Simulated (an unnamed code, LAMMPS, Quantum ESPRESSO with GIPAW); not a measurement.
# P8Al6CaO30: predicting 31P and 27Al parameters site by site

The model is an aluminophosphate glass of 45 atoms, P8Al6CaO30, relaxed by DFT.

```xyz
45
Lattice="8.5260 -0.2562 -0.0073 -0.2562 8.8908 0.2243 -0.0073 0.2243 8.5795" Properties=species:S:1:pos:R:3 pbc="T T T"
P     7.4401    6.9309    6.3165
P     2.8983    5.0801    3.7746
P     1.7558    0.8998    1.7747
P     3.3835   -0.1565    5.9663
P     4.9450    2.0070    7.5038
P     7.1089    5.1950    1.3527
P     6.0754    1.0041    1.6082
P     7.4086    2.5066    5.8943
Al    1.4189    4.0681    1.0606
Al    5.7724    3.6608    3.5268
Al    1.1386    4.8769    6.6411
Al    3.9003    8.1896    3.3902
Al    7.9617    8.1019    0.4742
Al    0.5500    0.3996    4.6437
Ca    4.3487    5.5648    7.4459
O     1.9703    4.8292    2.5825
O     4.3460    0.0075    4.7688
O     5.3274    8.5673    2.4220
O     6.6852    4.9508    2.8329
O     6.0917    2.1266    2.6379
O     6.5053    3.4548    5.1224
O     4.0749    4.0666    3.7536
O     2.0394    0.5267    5.6178
O     1.8666    2.3669    1.3532
O     3.0117    7.3683    6.7798
O     7.3579    0.6926    0.8587
O     0.0450    3.4174    6.6234
O     8.2064    4.1428    1.0063
O     4.3336    3.2769    7.0828
O     8.4480    5.8470    6.7509
O     7.8852    1.3642    5.0311
O     3.1092    0.3578    2.2555
O     6.4385    1.8041    7.0042
O     2.1550    4.9308    5.1309
O     4.1049    0.7341    7.1342
O     1.0682    8.9332    0.7873
O     7.5596    8.1022    7.3709
O     5.8979    5.0692    0.4481
O     2.0948    4.8102    8.1064
O     0.7666    0.7421    2.9468
O     7.7337    6.6180    1.3442
O     6.0219    6.4429    6.1838
O     7.9895    7.5157    4.9765
O     5.0430    1.5970    0.4949
O     3.4578    6.5214    3.6266
```

Atoms are numbered through the whole cell, in this order.

```csv
atom,surroundings,further,mean bond (Å),bridge angle (°)
P1,Q3,next 3 Al,1.548,141
P2,Q4,next 4 Al,1.548,164
P3,Q4,next 4 Al,1.538,147
P4,Q3,"next 2 Al, 1 P",1.555,140
P5,Q3,next 3 P,1.553,141
P6,Q3,next 3 Al,1.547,140
P7,Q4,"next 3 Al, 1 P",1.551,143
P8,Q4,"next 3 Al, 1 P",1.545,143
Al9,Al[4],"next 1 Al, 3 P",1.775,146
Al10,Al[4],next 4 P,1.764,147
Al11,Al[4],"next 1 Al, 3 P",1.782,150
Al12,Al[4],next 4 P,1.754,146
Al13,Al[4],next 4 P,1.763,137
Al14,Al[4],next 4 P,1.753,142
```

Q: Estimate the NMR parameters of these atoms (PBE; GIPAW shieldings, PAW field gradients).

Reference lines, from the same functional and files: 31P: δ = (280.8 − σ) / 1.327, zero at 85 % H3PO4, fitted to 6 measured sites in AlPO4, BPO4, CaHPO4·2H2O, GaPO4, Li3PO4 and NH4H2PO4, with a scatter of 0.93 ppm (standard error over the points kept); 27Al: δ = (560.1 − σ) / 0.902, zero at aqueous Al3+, fitted to 7 measured sites in Al2O3, Al2PO4(OH)3, Al2SiO5, AlOOH, AlPO4 and Na2Al2B2O7, with a scatter of 4.0 ppm (standard error over the points kept). Those crystals were relaxed in atoms and cell by the unnamed code on the PAW set used for this model (soft_1). The σ that goes into the lines is σ_iso plus the shape term of a spherical sample, 7.1 ppm here. No line is used for 43Ca: fewer than four measured compounds were at hand. Of the shifts, some of 31P (fitted from -29.55 to 10.8 ppm) lie beyond the fitted range, where the error can exceed the scatter.

σ_iso holds no macroscopic shape term. C_Q is for 27Al.

```csv
atom,σ_iso (ppm),span (ppm),δ_iso (ppm),C_Q (MHz),η_Q
P1,297.9,137.8,-18.3,-,-
P2,319.7,39.0,-34.7,-,-
P3,307.1,43.8,-25.2,-,-
P4,307.5,208.9,-25.5,-,-
P5,338.6,224.6,-48.9,-,-
P6,299.8,79.7,-19.7,-,-
P7,314.8,129.8,-31.0,-,-
P8,317.2,131.2,-32.8,-,-
Al9,516.3,63.8,40.6,8.19,0.84
Al10,520.6,39.4,35.8,5.93,0.73
Al11,519.6,78.5,36.9,-9.06,0.68
Al12,518.7,30.1,37.9,-6.53,0.55
Al13,511.8,35.1,45.6,7.74,0.70
Al14,514.0,30.1,43.2,-4.75,0.51
```

The mean 31P shift doesn't fall clearly at every step from Q3 to Q4 here (-2.8 ppm per bridge), as the usual order would have it; the next neighbours differ from site to site, which moves the shift too. Within Q3, each Al among the next neighbours moves the 31P shift by about +10 ppm (correlation +0.99 over 4 atoms). Over the 6 sites of class Al[4], δ_iso falls with the mean bridging angle, by 0.78 ppm for each degree (correlation -0.92; few points, so a rough guide). A cell this small, quenched at 10 K/ps, samples local units but gives no reliable shares of them. Strain and the lack of motion tend to raise the couplings of tetrahedral and modifier sites above measured ones. In tests on four oxide crystals this set-up gave field gradients 4 to 9 % above those of a second PAW code at oxygen, and 6 % below at Al in corundum. The response used a single k-point, (¼, ¼, ¼). In tests on three oxide cells of about 25 atoms that left errors of 1 to 3.5 ppm on Si and Al, under 1 ppm on B, Li and H and 5 to 12 ppm on O (r.m.s., against a shifted 2×2×2 mesh); other nuclei were not tested. Spans missed by up to 10 ppm on Si and Al and by tens of ppm on O, so none are given for anions.

Wall times in the study that this comes from, which may hold more runs than are used here (PBE, CaAl6P8O30, 45 atoms), on shared hosts:

| program | run | k-mesh | cutoff | hardware | wall time |
| --- | --- | --- | --- | --- | --- |
| unnamed code | SCF and fields at the nuclei | 2×2×2 | 420 eV | 4 threads of Arm Neoverse V2 | 29 s |

Each time is that of one step. Some steps read the files of earlier runs, which need not all be listed here.

[Logs are printed without paths, hosts, clocks, repeated set-up lines and the standing remarks that a program may print on its own settings, such as how far it seeks lower states.]

[Hosts, paths, dates, database ids (printed as entryN), source tags and the programs' standing remarks are cut or masked in the printed files.]

[Where a shifted k mesh is named, it is that of the shielding runs; field gradients and relaxations by the unnamed code can have run on the unshifted mesh.]

[This study's Quantum ESPRESSO runs used a patched development version (8.0dev).]
